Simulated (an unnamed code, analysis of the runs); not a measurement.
# Scatterers in a linear C chain, part 4 of 4

Wanted: T(E), conductance and thermopower of the chain with each of a few defects.

unnamed code; DFT PBE, plane waves, PAW; relaxation of a chain's period (the session's first sound run).

So far, conductance of the junction (G₀): step 5 (the open system, 17 atoms, spin none, defect H placed at …) 1.01.

## 8. The open system, 16 atoms, spin collinear, defect one C replaced by W

This step: DFT PBE, plane waves, PAW; transmission of a junction in a chain (unnamed code).

The transmission is computed for this geometry, now with spin, unlike the transmission run before, since moments are present or seeded here.

input.yaml

```yaml
crystal:
  lattice:
    - [7.5, 0.0, 0.0]
    - [0.0, 7.5, 0.0]
    - [0.0, 0.0, 22.0682488094]
  atoms:
    - { symbol: C, position: [0.5, 0.5, 0.0] }
    - { symbol: C, position: [0.5, 0.5, 0.058115873] }
    - { symbol: C, position: [0.5, 0.5, 0.116231746] }
    - { symbol: C, position: [0.5, 0.5, 0.17434762] }
    - { symbol: C, position: [0.5, 0.5, 0.2330213514] }
    - { symbol: C, position: [0.5, 0.5, 0.2907740823] }
    - { symbol: C, position: [0.5, 0.5, 0.3499358676] }
    - { symbol: C, position: [0.5, 0.5, 0.4080248388] }
    - { symbol: W, position: [0.5, 0.5, 0.5003024166], spin: 1.33 }
    - { symbol: C, position: [0.5, 0.5, 0.5924490601] }
    - { symbol: C, position: [0.5, 0.5, 0.65060021] }
    - { symbol: C, position: [0.5, 0.5, 0.7096854071] }
    - { symbol: C, position: [0.5, 0.5, 0.767536507] }
    - { symbol: C, position: [0.5, 0.5, 0.82565238] }
    - { symbol: C, position: [0.5, 0.5, 0.883768254] }
    - { symbol: C, position: [0.5, 0.5, 0.941884127] }
magnetization:
  spin_polarized: true
kpoints:
  mp_grid: { grid: [1, 1, 6] }
scf:
  occupations: { method: fermi_dirac, width: 0.05 }
hamiltonian:
  xc: pbe
output:
  transmission:
    e_range: [-2, 2]
    de: 0.035
    kmesh: [1, 1]
    reduced_basis: true
    leads: [[15, 0]]
  dos: { projected: true, e_range: [-4, 3] }
  write_potential: true
  write_density: true
  volumetric_format: npy
```

Command:

```console
> dft run input.yaml --threads 4 --pin off --max-ram 8192MiB --backend cpu --events-out ev --progress --plain --runs-dir out
```

Numbers of over 12 decimals in the logs are rounded to 6 here.

The program printed:

```text
[...]
Crystal: 16 atoms, lattice volume = 1241.339 Å³
Basis set: ecut = 420 eV, 24257 PW (Γ)
Bands: 54, of which v1, the nominal top of the filled ones, is band 37 counted from 1 (36 counted from 0)
Symmetry: 8 space group operations
[...]
k-points: 4 of 6 (time reversal used)
[...]
Starting moments: Σ|m| = 1.33 μB on 1 of 16 sites
[...]
SCF iter   1: F=—  HF=-14142.664103 eV  |F-HF|=—  |Δ(HF+E_count)|=         —  Δρ=3.04e-2 (↑3.04e-2 ↓2.75e-2)  dr2=8.90e1  dr2_m=2.43e-1  M=0.100 μB ∫|m|=0.272 μB  β_m=0.30  ethr=3.10e-3  ⟨swp⟩=8.9  Hψ=2242  notcnv=0  defer=11
[...]
SCF iter   2: F=—  HF=-14138.976948 eV  |F-HF|=—  |Δ(HF+E_count)|=    3.69e0  Δρ=2.51e-2 (↑2.51e-2 ↓2.08e-2)  dr2=1.98e2  dr2_m=2.42e-1  M=1.692 μB ∫|m|=1.852 μB  β_m=0.23  ethr=3.10e-3  ⟨swp⟩=5.8  Hψ=1372  notcnv=0  defer=52
[...]
spin=Collinear: LDOS preconditioning applied to the charge; magnetization (m = ρ↑ − ρ↓) channel mixes plain (no charge-response kernel on spin).
SCF iter   3: F=—  HF=-14131.430731 eV  |F-HF|=—  |Δ(HF+E_count)|=    7.55e0  Δρ=1.66e-2 (↑1.66e-2 ↓1.48e-2)  dr2=1.92e1  dr2_m=5.94e-1  M=2.720 μB ∫|m|=3.065 μB  β_m=0.17  ethr=3.10e-3  ⟨swp⟩=3.9  Hψ=953  notcnv=0  defer=72
[...]
SCF iter  14: F=-14127.986977 eV  HF=-14127.986977 eV  |F-HF|=2.47e-8  |Δ(HF+E_count)|=   9.23e-8  Δρ=9.03e-7 (↑7.74e-7 ↓9.03e-7)  dr2=3.65e-8  dr2_m=3.85e-9  M=3.210 μB ∫|m|=4.280 μB  ethr=7.36e-11  ⟨swp⟩=19.0  Hψ=3058  notcnv=0
SCF 1 converged in 14 iterations: F = -14127.986977 eV  dr2 = 3.65e-8
[...]
transmission: 56 of 336 steps passed
transmission: 84 of 336 steps passed
[...]
transmission: 336 of 336 steps passed
[...]
SCF converged after 14 iterations
Magnetization: 3.2104 μB (38.6052 up, 35.3948 down)
Absolute magnetization: 4.2797 μB (∫|ρ↑−ρ↓|, with the PAW one-centre terms)
[...]
Per-site moments (μB) at R_I (Å): [(0.010011, 0.529038), (-0.017523, 0.529038), (0.010235, 0.529038), (-0.018596, 0.529038), (0.011137, 0.525732), (-0.020137, 0.525732), (0.014019, 0.528793), (-0.036902, 0.528793), (1.295973, 0.838825), (-0.037856, 0.529359), (0.014099, 0.529359), (-0.020743, 0.526627), (0.011106, 0.526627), (-0.018369, 0.529038), (0.010294, 0.529038), (-0.017467, 0.529038)]
Free energy (F): -14127.986977 eV
[...]
Internal energy: -14127.934904 eV  (E = F + TS)
E sigma→0 (E₀):  -14127.960940 eV
Entropy (-TS):   -0.052073 eV (-3.255 meV/atom)
Fermi energy:    -3.710224 eV
[...]
--- Band table (eV; the first three rows and the last of 8) ---
  k-point 0 ↑: bands = [... 33 lower, -4.7351, -4.5681, -4.4075, -4.4075, -3.8902, -3.8752, -2.4881, -2.4881, ... 13 higher]
  k-point 1 ↑: bands = [... 33 lower, -4.9094, -4.5681, -4.2075, -4.2075, -3.8902, -3.8752, -2.7856, -2.7856, ... 13 higher]
  k-point 2 ↑: bands = [... 33 lower, -5.1428, -4.5681, -3.8902, -3.8845, -3.8845, -3.8752, -3.1624, -3.1624, ... 13 higher]
  k-point 3 ↓: bands = [... 33 lower, -5.0489, -3.5852, -3.5852, -2.9855, -2.9855, -2.2743, -1.2943, -1.2658, ... 13 higher]
--- Transmission ---
  basis      : 497 plane waves across, 28 finite elements along
  points     : 1, standing for a mesh of 1 x 1
[...]
filled         : 46.7 meV under the level at which it is neutral
    channels       : 2.000000e0 up, 2.000000e0 down
[...]
junction   : crystal 0 to crystal 0, -1.17 to 19.61 Å
    transmission   : 1.997013e0 up, 7.276712e-1 down
    error estimate : 3.482597e-4 up, 1.350391e-4 down from the reduction of the transverse basis, at the most 3.496887e-4 at -0.075000 eV
    conductance    : 1.8776e14 S/m² at 300 K (1.8777e14 on every other energy)
[...]
resistance     : 1.4564e-5 Ω µm² beyond half of each lead's own
```

Elapsed: 38 s, on 4 threads of Intel Xeon Platinum 8375C at 2.90GHz (Ice Lake), shared host; peak memory 2 GiB.

This step gave:

| Item | Value |
| --- | --- |
| energy at zero smearing | -14127.9609 eV |
| total moment | 3.210 μB |
| absolute moment | 4.280 μB |
| transmission at the energy nearest the Fermi level, spin up | 1.997 |
| transmission at the energy nearest the Fermi level, spin down | 0.7277 |
| channels at the energy nearest the Fermi level, spin up | 2 |
| channels at the energy nearest the Fermi level, spin down | 2 |
| step of the lead's Hamiltonian | 25.1 meV |
| conductance of the junction | 1.363 G₀ |

Table of transmission by energy, zero at the Fermi level:

```tsv
energy (eV)	spin up	spin down
-2.00	0.699	0.204
-1.90	0.761	0.222
-1.79	0.822	0.242
-1.69	0.883	0.263
-1.58	0.945	0.285
-1.48	1.01	0.309
-1.37	1.08	0.334
-1.23	1.18	0.369
-1.12	1.26	0.397
-1.02	1.35	0.424
-0.92	1.44	0.452
-0.81	1.54	0.480
-0.70	1.63	0.509
-0.60	1.73	0.537
-0.49	1.81	0.566
-0.39	1.88	0.596
-0.28	1.93	0.628
-0.18	1.97	0.663
-0.07	1.99	0.700
-0.01	2.00	0.728
0.03	2.00	0.742
0.07	2.00	0.757
0.17	1.99	0.805
0.28	1.97	0.859
0.38	1.96	0.920
0.48	1.94	0.987
0.59	1.92	1.06
0.69	1.90	1.14
0.80	1.89	1.23
0.91	1.87	1.32
1.01	1.86	1.42
1.11	1.85	1.51
1.22	1.84	1.60
1.36	1.83	1.71
1.47	1.82	1.78
1.57	1.81	1.84
1.68	1.81	1.89
1.78	1.80	1.93
1.89	1.79	1.96
1.99	1.79	1.98
```

The open channels of the lead by energy, zero at the Fermi level:

```tsv
energy (eV)	spin up	spin down
-2.00	2	2
-1.90	2	2
-1.79	2	2
-1.69	2	2
-1.58	2	2
-1.48	2	2
-1.37	2	2
-1.23	2	2
-1.12	2	2
-1.02	2	2
-0.92	2	2
-0.81	2	2
-0.70	2	2
-0.60	2	2
-0.49	2	2
-0.39	2	2
-0.28	2	2
-0.18	2	2
-0.07	2	2
-0.01	2	2
0.07	2	2
0.17	2	2
0.28	2	2
0.38	2	2
0.48	2	2
0.59	2	2
0.69	2	2
0.80	2	2
0.91	2	2
1.01	2	2
1.11	2	2
1.22	2	2
1.36	2	2
1.47	2	2
1.57	2	2
1.68	2	2
1.78	2	2
1.89	2	2
1.99	2	2
```

Projected DOS an atom over height of the atomic layer and energy from the Fermi level. Layers: C C C C C C C C W C C C C C C C (hydrogen named only where alone); broadened by a Gaussian of 0.15 eV, since few k-points sample the long cell.

Ten even steps from '_' (0.00 states/eV) to '@' (5.34 states/eV), each cell a mean:
```
________________==______________
________________::______________
________________..______________
________________..______________
________________________________
________________::______________
________________@@______________
________________**______________
________________::______________
________________==______________
..__..________..::..________..__
..____________......____________
________________________________
________________________________
__..____..__....__....__..____..
______________..__..____________
________________________________
..____..____..::__::..____..____
..____..____..++__++..____..____
______________..__..____________
____..____....______....____..__
__....____....______....____....
```
Columns: height of the atomic layer (Å) from 0 to 20.8 (not evenly spaced); rows upwards: energy from the Fermi level (eV) from -3.98 to 1.47.

Site moment by atom:

```tsv
atom	site moment (μB)
C1	0.01
C2	-0.02
C3	0.01
C4	-0.02
C5	0.01
C6	-0.02
C7	0.01
C8	-0.04
W9	1.30
C10	-0.04
C11	0.01
C12	-0.02
C13	0.01
C14	-0.02
C15	0.01
C16	-0.02
```

The conductance is 1.36 G₀, with 2 spin-up and 2 spin-down channels open in the lead. The lead's Hamiltonian steps by 25.1 meV, which the program calls too much for a lead.

## 9. Landauer integrals, 16 atoms

This step: Landauer integrals over the computed T(E), interpolated linearly between its energies (analysis of the runs above).

Numbers from this step:

```yaml
conductance_at_300_k_interpolated_from_t_e: 1.363 G₀
thermopower_at_300_k: -1.186 μV/K
lorenz_number_over_l0: 0.9985
spin_polarisation_of_the_transmission: 46.48 %
```

T(E) held rigid; rough near sharp steps of T(E). The conductance at 300 K by shift of the leads' level:

shift of the leads' level (eV), conductance at 300 K (G₀) and a bar from the least value:
```
    -1.65       0.59 
    -1.55       0.63 #
    -1.40       0.69 ###
    -1.30       0.74 ####
    -1.20       0.79 #####
    -1.10       0.84 ######
    -0.95       0.93 ########
    -0.85       0.98 #########
    -0.75       1.04 ###########
    -0.65       1.10 ############
    -0.50       1.19 ##############
    -0.40       1.23 ###############
    -0.30       1.28 ################
    -0.15       1.33 ##################
    -0.05       1.35 ##################
     0.05       1.37 ###################
     0.15       1.39 ###################
     0.30       1.42 ####################
     0.40       1.44 ####################
     0.50       1.47 #####################
     0.65       1.51 ######################
     0.75       1.54 #######################
     0.85       1.58 ########################
     0.95       1.61 #########################
     1.10       1.67 ##########################
     1.20       1.71 ###########################
     1.30       1.75 ############################
     1.40       1.78 ############################
     1.55       1.82 #############################
     1.65       1.84 ##############################
```

T(E) held rigid; rough near sharp steps of T(E). Thermopower at 300 K against shift of the leads' level:

```tsv
shift of the leads' level (eV)	thermopower at 300 K (μV/K)
-1.6	-4.91
-1.4	-4.76
-1.2	-4.75
-1.0	-4.66
-0.8	-4.31
-0.6	-3.61
-0.4	-2.68
-0.2	-1.78
0.0	-1.19
0.2	-0.996
0.4	-1.13
0.6	-1.41
0.8	-1.67
1.0	-1.75
1.2	-1.61
1.4	-1.28
1.6	-0.862
```

The two levels move by half the bias each and T(E) is held rigid. Table of current from the zero-bias T(E) by bias:

```tsv
bias (V)	current from the zero-bias T(E) (μA)
0.000	0
0.100	10.6
0.200	21.1
0.300	31.7
0.400	42.2
0.500	52.7
0.600	63.1
0.700	73.6
0.800	84.0
0.900	94.3
1.000	105
1.100	115
1.200	125
1.300	135
1.400	145
1.500	155
1.600	165
1.700	175
1.800	185
1.900	195
2.000	205
```

The thermopower is -1.19 μV/K. The Lorenz ratio is 1.00, where the Wiedemann-Franz law gives 1. Moving the level by up to 0.1 eV either way gives -1.4 to -1.0 μV/K.

## 10. A repeat with changed settings

This step: DFT PBE, plane waves, PAW; transmission of a junction in a chain; changed: output.transmission.leads = [[0, 8], [1, 16]], scf.max_iter = 75 (unnamed code).

System of this step: linear C chain, H placed at the side, bridge site. The cell holds 17 atoms: 16 C and 1 H. Cell: a = 7.500 Å, b = 7.500 Å, c = 20.520 Å, α = 90.0°, β = 90.0°, γ = 90.0°. Regions: held atoms, 8 atoms (8 C); free atoms, 9 atoms (8 C and 1 H). Vacuum lies along a and b. The structure's axis is c.

The input of the transmission run (H placed at the side, bridge site) is made doubtful on purpose.

input.yaml

```yaml
crystal:
  lattice:
    - [7.5, 0.0, 0.0]
    - [0.0, 7.5, 0.0]
    - [0.0, 0.0, 20.5202488094]
  atoms:
    - { symbol: C, position: [0.5, 0.5, 0.0] }
    - { symbol: C, position: [0.5, 0.5, 0.0625] }
    - { symbol: C, position: [0.5, 0.5, 0.125] }
    - { symbol: C, position: [0.5, 0.5, 0.1875] }
    - { symbol: C, position: [0.5, 0.5001896248, 0.249911461] }
    - { symbol: C, position: [0.5, 0.5027210231, 0.3136168147] }
    - { symbol: C, position: [0.5, 0.5081700229, 0.3755529737] }
    - { symbol: C, position: [0.5, 0.5229305212, 0.4396500556] }
    - { symbol: C, position: [0.5, 0.5396774377, 0.5007613769] }
    - { symbol: C, position: [0.5, 0.6058699345, 0.5634803567] }
    - { symbol: C, position: [0.5, 0.5355192493, 0.6250333439] }
    - { symbol: C, position: [0.5, 0.5160385471, 0.6864070211] }
    - { symbol: C, position: [0.5, 0.5, 0.75] }
    - { symbol: C, position: [0.5, 0.5, 0.8125] }
    - { symbol: C, position: [0.5, 0.5, 0.875] }
    - { symbol: C, position: [0.5, 0.5, 0.9375] }
    - { symbol: H, position: [0.5, 0.7532259017, 0.5640493055] }
kpoints:
  mp_grid: { grid: [1, 1, 6] }
scf:
  occupations: { method: fermi_dirac, width: 0.05 }
  max_iter: 75
hamiltonian:
  xc: pbe
output:
  transmission:
    e_range: [-2, 2]
    de: 0.035
    kmesh: [1, 1]
    reduced_basis: true
    leads: [[0, 8], [1, 16]]
  dos: { projected: true, e_range: [-4, 3] }
  write_potential: true
  write_density: true
  volumetric_format: npy
```

The program printed:

```text
Error: inconsistent input (output.transmission.leads, crystal): the sites of the lead [16, 1] differ in their species, or no multiple of their step up to half the cell repeats the moments and Hubbard potentials there.
List the leads and leave barriers out. Name each by two sites of one ion a step apart, counted from 0. A search, which can't tell a lead from a barrier or a film with its gap, finds:
  [15, 0]  C1, period 1.2825 Å from a height of 19.35 Å
```

Wall time 0.04 s (4 threads); peak memory 0.12 GiB.

The program refused the input before any cycle.

The program's message: “Error: inconsistent input (output.transmission.leads, crystal): the sites of the lead [16, 1] differ in their species, or no multiple of their step up to half the cell repeats the moments and Hubbard …”

The change that led to it: output.transmission.leads = [[0, 8], [1, 16]].

## 11. Summary of results

| Property | Result |
| --- | --- |
| conductance of the perfect wire | 2.00 G₀ |
| conductance, H placed at the side, bridge site | 1.01 G₀ |
| thermopower, H placed at the side, bridge site | 0.332 μV/K |
| conductance, one C replaced by W | 1.36 G₀ |
| thermopower, one C replaced by W | -1.19 μV/K |
| spin polarisation of T at the Fermi level, one C replaced by W | 46.5 % |

What this shows: The lowest conductance comes with H placed at the side, bridge site (1.01 G₀) and the highest with one C replaced by W (1.36 G₀). With H placed at the side, bridge site, 50 % of the conductance of that run's own lead (2.00 G₀) is left. With one C replaced by W, 68 % of the conductance of that run's own lead (2.00 G₀) is left. Transport is coherent and elastic here: the atoms are frozen, so scattering by vibrations plays no part. Adsorbates are named by the site where they were placed; the distances after each relaxation show where they ended. The free region is short: held atoms still bear up to 1.2 eV/Å after a relaxation, and in that cell it isn't centred on the defect. Spin-orbit coupling is left out, which matters for the bands of heavy atoms. No search over magnetic orders was made; another may lie lower. In 1 run the program finds the step of the lead's Hamiltonian too large, so longer leads may change the transmission. The adsorbed H moved by 1.3 Å in the relaxation, so the site named is where it was put. A cell with an odd number of electrons ran without spin; a level of the scatterer near the Fermi level could split if spin were allowed. The lead's cell of one atom keeps the chain straight and evenly spaced; a zigzag or dimerised form may lie lower.

[Logs are printed without paths, hosts, clocks, repeated set-up lines and the standing remarks that a program may print on its own settings, such as how far it seeks lower states.]

[Hosts, paths, dates, database ids (printed as entryN), source tags and the programs' standing remarks are cut or masked in the printed files.]
